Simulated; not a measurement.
**Screened interactions in ReS2 (1H sheet)**

Wanted: the parameters of a Hubbard-Kanamori model for ReS2 (1H sheet).

Method: non-magnetic LDA, then constrained RPA, plane waves, PAW.

## Step 1: The structure

The cell holds 3 atoms: 1 Re and 2 S. Its edges and angles: a = 2.983 Å, b = 2.983 Å, c = 30.263 Å, α = 90.0°, β = 90.0°, γ = 120.0°. Vacuum lies along c.

The structure was relaxed with LDA. The structure was generated from a model, not taken from a measurement. The runs that relaxed it are not among those shown. The program's search for lower electronic states was switched off, so nothing shows that the state found is the lowest. Spin-orbit coupling is left out unless a step names it. The default PAW set here is soft_2. Its files were made with PBE. The Coulomb interaction is cut off across the vacuum.

## Step 2: LDA bands and orbital weights

This step: DFT, LDA, plane waves, PAW.

input.yaml

```yaml
crystal:
  lattice:
    - [-2.58324544, 1.49143745, 0.0]
    - [0.0, -2.9828749, 0.0]
    - [0.0, 0.0, 30.26341314]
  atoms:
    - { symbol: Re, position: [0.0, 0.0, 0.3124002101] }
    - { symbol: S, position: [0.3333333333, 0.6666666667, 0.367290265] }
    - { symbol: S, position: [0.3333333333, 0.6666666667, 0.2575101552] }
  periodic: [true, true, false]
kpoints:
  mp_grid: { grid: [12, 12, 1] }
  band_path:
    path:
      - [0.0, 0.0, 0.0]
      - [0.5, 0.0, 0.0]
      - [0.33333333, 0.33333333, 0.0]
      - [0.0, 0.0, 0.0]
    npoints: 10
hamiltonian:
  xc: lda
scf:
  occupations: { method: gaussian, width: 0.08 }
  n_extra_bands: 19
  max_iter: 150
  lower_state_search: "off"
output:
  eigenvalues: true
  forces: true
  stress: true
  fatbands: true
  write_density: true
  write_potential: true
  elf: true
  volumetric_format: npy
```

The run is started by

```
dft run input.yaml --threads 4 --pin off --max-ram 14745MiB --backend cpu --events-out ev --progress --plain --runs-dir out
```

Numbers of over 12 decimals in the logs are rounded to 6 here.

The log of the run:

```text
scf.n_extra_bands = 19 over 14 filled bands (N_el = 27.0): the run solves 33 bands
Engine: dft, aarch64-unknown-linux-gnu
Pseudopotentials: kind: paw
Pseudopotential: Re, paw, valence charge 15, recommended cutoff 420 eV (normal), Re.paw
Pseudopotential: S, paw, valence charge 6, recommended cutoff 420 eV (normal), S.paw
Functional definition: SPW92
  exchange = slater_x
  correlation = pw_c
Crystal: 3 atoms, lattice volume = 233.195 Å³
Basis set: ecut = 420 eV, 4433 PW (Γ)
Bands: 33, of which v1, the nominal top of the filled ones, is band 14 counted from 1 (13 counted from 0)
Symmetry: 12 space group operations
Space group: P-6m2 (ITA 187), of the structure as read, at distance tolerance 6.2e-5 Å
k-points: 19 of 144 (time reversal used)
Non-local potential: Re, projectors of the file, l = 0: 3, l = 1: 2, l = 2: 2, l = 3: 1
Non-local potential: S, projectors of the file, l = 0: 2, l = 1: 2, l = 2: 2
PAW form: soft (Blöchl's): semilocal exchange-correlation on the pseudo side does not see the compensation charge
PAW frozen core: Re, regenerated for the run's functional, and the local potential with it (the file was generated under x = pbe(κ = 0.804, μ = 0.219515), c = pbe(β = 0.066725))
PAW frozen core: S, regenerated for the run's functional, and the local potential with it (the file was generated under x = pbe(κ = 0.804, μ = 0.219515), c = pbe(β = 0.066725))
PAW one-centre angular grid: Re, 590 points (default); XC on 64 Gauss nodes
PAW one-centre angular grid: S, 110 points (default); XC on 64 Gauss nodes
Initial density: superposition of atomic densities (neutral atoms: chi_scale 0, normalization atom), corrected by the library's trained network
Initial wavefunctions: pseudopotential atomic-orbital guess
Functional: x = slater, c = lda
SCF iter   1: F=—  HF=-12347.648710 eV  |F-HF|=—  |Δ(HF+E_count)|=         —  Δρ=4.86e-3  dr2=3.84e-2  ethr=1.77e-3  ⟨swp⟩=13.2  Hψ=5768  notcnv=0  defer=143
preconditioner: auto → LDOS  [insulator: Δε(μ)=0.102 eV  Ē_g=14.490 eV  σ=0.080 eV  W_gap=0.62  n_scr=18 (ndim 8)  ℏωp=10.6 eV  f_vac=0.756  D(μ)=1.58/eV (n_scr^D=10)  ε∞_Penn≈1.5  β→1.0]
SCF iter   2: F=—  HF=-12347.645694 eV  |F-HF|=—  |Δ(HF+E_count)|=   3.02e-3  Δρ=1.57e-3  dr2=8.68e-3  ethr=1.42e-4  ⟨swp⟩=3.6  Hψ=1325  notcnv=0  defer=269
SCF iter   3: F=—  HF=-12347.643766 eV  |F-HF|=—  |Δ(HF+E_count)|=   1.93e-3  Δρ=6.12e-4  dr2=1.28e-3  ethr=3.22e-5  ⟨swp⟩=3.7  Hψ=859  notcnv=0  defer=269
SCF iter   4: F=—  HF=-12347.643412 eV  |F-HF|=—  |Δ(HF+E_count)|=   3.54e-4  Δρ=1.44e-4  dr2=7.18e-5  ethr=4.73e-6  ⟨swp⟩=3.5  Hψ=730  notcnv=0  defer=269
SCF iter   5: F=—  HF=-12347.643500 eV  |F-HF|=—  |Δ(HF+E_count)|=   8.74e-5  Δρ=2.40e-5  dr2=2.66e-6  ethr=2.66e-7  ⟨swp⟩=3.4  Hψ=792  notcnv=0  defer=269
SCF iter   6: F=—  HF=-12347.643499 eV  |F-HF|=—  |Δ(HF+E_count)|=   4.91e-8  Δρ=5.83e-6  dr2=1.33e-7  ethr=9.84e-9  ⟨swp⟩=3.8  Hψ=834  notcnv=0  defer=269
SCF iter   7: F=-12347.643499 eV  HF=-12347.643499 eV  |F-HF|=5.68e-9  |Δ(HF+E_count)|=   6.99e-9  Δρ=1.28e-6  dr2=1.40e-8  ethr=3.70e-10  ⟨swp⟩=33.7  Hψ=9206  notcnv=0
SCF 1 converged in 7 iterations: F = -12347.643499 eV  dr2 = 1.40e-8
  greatest PAW one-centre occupation: 0.999 electrons in one spin orbital (limit 2), on the Re atom at site 0 (counted from 0), in its partial waves of l = 0
NSCF: frozen V_eff on 31 k-points
WARN: The output density's exchange-correlation potential varies sharply where the density is thin. Do not read a vacuum level from v_tot or v_xc, or from such a field of the output density. On a cell that repeats whose density bears no net charge and no dipole along the vacuum's axis use v_es (v_loc + v_h of the components); under efield.dipole_correction with no amplitude use v_es + v_field, which holds any externa [...]
SCF converged after 7 iterations
Free energy (F): -12347.643499 eV
Harris-Foulkes:  -12347.643499 eV  (|F-HF|=5.68e-9)
Internal energy: -12347.637957 eV  (E = F + TS)
E sigma→0 (E₀):  -12347.640728 eV
Entropy (-TS):   -0.005543 eV (-1.848 meV/atom)
Fermi energy:    -4.552449 eV
--- Per-component energies (eV) ---
  E_band       = -680.626816
  E_kinetic    = 759.365538
  E_local      = -54065.969954  (includes V_loc(G=0)·N_el)
  E_nonlocal   = 114.122666
  E_hartree    = 26576.266072
  E_xc         = -594.372185
  E_vxc        = -481.494925  (∫ρ·V_xc dr)
  E_paw        = -9539.451606  (= ΣΔE_a)
  E_vpaw       = -159.202991  (= ΣTr[D̂ρ^β])
  E_aug_tail   = -0.000076  (compensation charges beyond the density's cutoff)
  E_ewald      = 24401.776118
  E_core_change = 0.625471  (= ΣΔE_core)
  E_smearing   = -0.005543  (= −TS)
  E_closure    = -0.000000  (closes the sum)
  Σ components = -12347.643499   (vs F -12347.643499, Δ=0.00e0)
--- Forces (eV/Å), atoms counted from 1 ---
  atom   1  Re     0.00000000     0.00000000     0.00000000
  atom   2  S     -0.00000000     0.00000000    -0.02013738
  atom   3  S     -0.00000000     0.00000000     0.02013738
  max |Σ_I F_I| component: 6.94e-18 eV/Å
--- 2D stress c σ (N/m, compression-positive) ---
       -0.117494       0.000000       0.000000
        0.000000      -0.117494       0.000000
        0.000000       0.000000       0.000000
  P = ½ c Tr σ = -0.1175 N/m
--- Band table (eV; the first three rows and the last of 19) ---
  k-point 0: bands = [... 10 lower, -7.7838, -7.6832, -7.6832, -3.2460, -3.2460, -3.1978, -3.1978, -0.8684 (-0.8689°), ... 15 higher]
  k-point 1: bands = [... 10 lower, -7.8847, -7.7652, -7.6186, -3.6855, -3.4855, -3.3526, -3.0687, -0.6433 (-0.6440°), ... 15 higher]
  k-point 2: bands = [... 10 lower, -8.3541, -7.8084, -7.7503, -4.5256, -3.7224, -3.6996, -2.6944, -0.1984 (-0.1991°), ... 15 higher]
  k-point 18: bands = [... 10 lower, -10.0186, -9.2437, -6.8868, -4.4507, -4.2158, -2.9686, -1.0083, -0.2885, ... 15 higher]
  ° read free of the cell's end (the report's vacuum.weakly_bound_levels)
  °? not known for the slab's own: over its row's bound_up_to_ev there, or no deeper under its free states than its continued_xc_part_ev in size
```

Elapsed: 13 s, on 4 threads of Arm Neoverse V1, shared host; peak memory 0.56 GiB; 52 s of CPU time.

Electronic bands along the path, in eV, zero at the Fermi level:

| point | band 10 | band 11 | band 12 | band 13 | band 14 | band 15 | band 16 | band 17 |
| --- | --- | --- | --- | --- | --- | --- | --- | --- |
| Γ | -4.51 | -3.23 | -3.13 | -3.13 | 1.31 | 1.31 | 1.35 | 1.35 |
| halfway | -4.32 | -3.66 | -3.56 | -3.33 | -0.36 | 0.55 | 1.03 | 2.19 |
| M | -5.14 | -4.52 | -3.15 | -2.35 | 0.83 | 0.86 | 1.81 | 2.47 |
| halfway | -5.53 | -4.54 | -4.44 | -2.53 | 0.47 | 1.10 | 1.39 | 2.70 |
| K | -5.66 | -5.47 | -4.69 | -2.33 | 0.10 | 0.34 | 1.58 | 3.54 |
| halfway | -5.54 | -4.11 | -3.18 | -2.99 | -0.66 | 0.59 | 0.75 | 2.39 |
| Γ | -4.51 | -3.23 | -3.13 | -3.13 | 1.31 | 1.31 | 1.35 | 1.35 |

Of the projections kept (Re 5d, S 3p), the largest for each band there; the rest of the weight can lie on other orbitals:

```csv
point,band 10,band 11,band 12,band 13,band 14,band 15,band 16,band 17
Γ,Re 5d 0.78,Re 5d 0.59,Re 5d 0.67,Re 5d 0.67,S 3p 0.67,S 3p 0.67,S 3p 0.78,S 3p 0.78
M,Re 5d 0.57,S 3p 0.74,S 3p 0.55,S 3p 0.92,Re 5d 0.95,Re 5d 0.62,Re 5d 0.38,S 3p 0.57
K,S 3p 0.54,S 3p 0.96,S 3p 0.59,Re 5d 0.74,Re 5d 0.77,Re 5d 0.46,Re 5d 0.55,Re 5d 0.51
Γ,Re 5d 0.78,Re 5d 0.59,Re 5d 0.67,Re 5d 0.67,S 3p 0.67,S 3p 0.67,S 3p 0.78,S 3p 0.78
```

Valence density in the ca plane at fractional y = 0.667, with atoms of S within 0.2 Å of it. It is the smooth field of the valence electrons, not physical close to the nuclei.

Ten even steps from '0' (0.0 e/Å³) to '9' (1.1 e/Å³), each cell a mean:
```
00000000000000000011223698422210000000000000
00000000000000000011223698422210000000000000
00000000000000000124544455445531000000000000
00000000000000000268985333479874100000000000
00000000000000001497596322487497200000000000
00000000000000001496486322486497200000000000
00000000000000000379995333479985100000000000
00000000000000000135554455445542000000000000
```
Columns run along c (16.0 Å, from fractional 0.02 to 0.55 of the cell), rows up along a (3.0 Å). Atoms in or near the plane, at fractional coordinates: S at (0.37, 0.33), S at (0.26, 0.33).

ELF in the ca plane at fractional y = 0.667, with atoms of S within 0.2 Å of it. It is the smooth field of the valence electrons, not physical close to the nuclei.

Ten even steps from '0' (0.00) to '9' (0.93), each cell a mean:
```
00000000000000000123332243223322100000000000
00000000000000000122332243223321100000000000
00000000000000013677774232357776521000000000
00000000000000147998786322587799862000000000
00000000000000268994156422573279974100000000
00000000000000269993156422562179974100000000
00000000000000147998786322587799863000000000
00000000000000024688874222368887531000000000
```
Columns run along c (16.0 Å, from fractional 0.02 to 0.55 of the cell), rows up along a (3.0 Å). Atoms in or near the plane, at fractional coordinates: S at (0.37, 0.33), S at (0.26, 0.33).

## Step 3: Constrained RPA: Re d + anion p, bands v8 to c3, 6×6×1 mesh, medium accuracy

Constrained RPA screens the interaction with every transition except those inside the target bands, which a later many-body model would treat itself.

This step: constrained RPA on LDA, plane waves, PAW.

input.yaml, the sections that differ from step 2:

```yaml
kpoints:
  mp_grid: { grid: [12, 12, 1] }
output:
  crpa:
    kmesh: [6, 6, 1]
    target_bands: [v8, c3]
    projections: [{ species: Re, l: d, shell: 5 }, { species: S, l: p, shell: 3 }]
  local_orbitals:
    kmesh: [12, 12, 1]
    orbitals: [{ species: Re, l: d, shell: 5 }, { species: S, l: p, shell: 3 }]
    window: { bands: [v8, c3] }
    seedname: lo
# crystal, hamiltonian, scf: as in step 2
```

The log of the run:

```text
[...]
Crystal: 3 atoms, lattice volume = 233.195 Å³
Basis set: ecut = 420 eV, 4433 PW (Γ)
Bands: 33, of which v1, the nominal top of the filled ones, is band 14 counted from 1 (13 counted from 0)
Symmetry: 12 space group operations
[...]
k-points: 19 of 144 (time reversal used)
[...]
SCF iter   1: F=—  HF=-12347.648814 eV  |F-HF|=—  |Δ(HF+E_count)|=         —  Δρ=4.86e-3  dr2=3.84e-2  ethr=1.77e-3  ⟨swp⟩=13.2  Hψ=5768  notcnv=0  defer=143
[...]
SCF iter   7: F=-12347.643499 eV  HF=-12347.643499 eV  |F-HF|=6.08e-9  |Δ(HF+E_count)|=   7.58e-9  Δρ=1.24e-6  dr2=1.43e-8  ethr=3.70e-10  ⟨swp⟩=20.9  Hψ=6463  notcnv=0
SCF 1 converged in 7 iterations: F = -12347.643499 eV  dr2 = 1.43e-8
[...]
NSCF: frozen V_eff on 22 k-points
[...]
cRPA screening: q 1/36
cRPA screening: q 2/36
cRPA screening: q 4/36 (q-point 3)
cRPA screening: q 6/36 (q-point 4)
cRPA screening: q 7/36
cRPA screening: q 11/36 (q-point 8)
cRPA screening: q 15/36 (q-point 9)
cRPA screening: q 19/36 (q-point 13)
cRPA screening: q 23/36 (q-point 14)
cRPA screening: q 27/36 (q-point 15)
cRPA screening: q 29/36 (q-point 18)
cRPA screening: q 31/36 (q-point 19)
cRPA screening: q 33/36 (q-point 20)
SCF converged after 7 iterations
Free energy (F): -12347.643499 eV
[...]
Internal energy: -12347.637957 eV  (E = F + TS)
E sigma→0 (E₀):  -12347.640728 eV
Entropy (-TS):   -0.005543 eV (-1.848 meV/atom)
Fermi energy:    -4.552449 eV
[...]
--- Band table (eV; the first three rows and the last of 19) ---
  k-point 0: bands = [... 10 lower, -7.7838, -7.6832, -7.6832, -3.2460, -3.2460, -3.1978, -3.1978, -0.8684, ... 15 higher]
  k-point 1: bands = [... 10 lower, -7.8847, -7.7652, -7.6186, -3.6855, -3.4855, -3.3526, -3.0687, -0.6433, ... 15 higher]
  k-point 2: bands = [... 10 lower, -8.3541, -7.8084, -7.7503, -4.5256, -3.7224, -3.6996, -2.6944, -0.1984, ... 15 higher]
  k-point 18: bands = [... 10 lower, -10.0186, -9.2437, -6.8868, -4.4507, -4.2158, -2.9686, -1.0083, -0.2885, ... 15 higher]
  the weakly bound empty levels are not read free of the cell's end (no_gap_told)
--- cRPA (band scheme, projected local orbitals): target bands 7..17 (1-based), 11 Wannier function(s), 6×6×1 mesh, 34 bands' worth read of 39 solved, ecut_chi 136.0 eV, v(q+G=0) probe_charge, pair densities all_electron ---
  χ-basis size per q: N_G = 811..855
  window electrons = 15.0000, filled by tetrahedron_uncorrected; constrained ε̄⁻¹(q = 0, 0) head = 0.780593; min gauge Gram eig = 0.5878
  Kanamori averages over each shell's own Wannier functions (sites counted from 0, functions from 1):
  Each shell's averages of U are screened by what lies outside the whole window alone: parameters of one model of all the shells.
    Site 0, 5D, 5 of 5 d orbitals (Wannier functions 1, 2, 3, 4, 5; wannier90's mr 1, 2, 3, 4, 5):
      screened: U = 5.7282 eV, U' = 5.0203 eV, J = 0.3749 eV
      screened, to within: U = 1.5e-2 eV, U' = 1.5e-2 eV, J = 5.5e-4 eV
      bare: V = 12.8899 eV, V' = 11.9357 eV, J = 0.5047 eV
    Site 1, 3P, 3 of 3 p orbitals (Wannier functions 6, 7, 8; wannier90's mr 1, 2, 3):
      screened: U = 6.1562 eV, U' = 5.2575 eV, J = 0.4689 eV
      screened, to within: U = 1.5e-2 eV, U' = 1.5e-2 eV, J = 7.1e-4 eV
      bare: V = 12.4187 eV, V' = 11.0652 eV, J = 0.7103 eV
    Site 2, 3P, 3 of 3 p orbitals (Wannier functions 9, 10, 11; wannier90's mr 1, 2, 3):
      screened: U = 6.1562 eV, U' = 5.2575 eV, J = 0.4689 eV
      screened, to within: U = 1.5e-2 eV, U' = 1.5e-2 eV, J = 7.1e-4 eV
      bare: V = 12.4187 eV, V' = 11.0652 eV, J = 0.7103 eV
  Hermiticity witness max|P − P†| over intra, direct and exchange elements: 1.24e-14 eV (screened), 1.78e-15 eV (bare)
  Reality witness max|Im| over intra, direct and exchange elements: 5.29e-9 eV (screened), 7.85e-12 eV (bare)
```

It took 5.6 min on 4 threads; peak memory 1.8 GiB.

This step gave:

```
U                                                 : 5.728 eV
U prime (inter-orbital)                           : 5.020 eV
J                                                 : 0.3749 eV
bare V                                            : 12.89 eV
bare J                                            : 0.5047 eV
stated bound on U                                 : 0.01468 eV
U over bare V                                     : 0.4444
electrons in the window                           : 15.00
head of the constrained inverse dielectric matrix : 0.7806
least eigenvalue of the projection's overlap      : 0.5878
target functions                                  : 11
bands in the sums                                 : 34
r.m.s. miss of the model bands                    : 0.001221 eV
width of the target bands                         : 12.40 eV
weight of the projected orbitals in the window    : 0.9225
```

On the Re d shell, screening brings the on-site interaction from 12.9 eV down to U = 5.73 eV.

(Continued in part 2 of 2.)

[Paths, hosts, dates, memory and timing lines, banners, echoed tables and standing remarks are left out of the program output.]

[Logs are printed without paths, hosts, clocks, repeated set-up lines and the standing remarks that a program may print on its own settings, such as how far it seeks lower states.]

[Runs of the session that timed out or met a known fault of the program may be left out.]

[Hosts, paths, dates, database ids (printed as entryN), source tags and the programs' standing remarks are cut or masked in the printed files.]
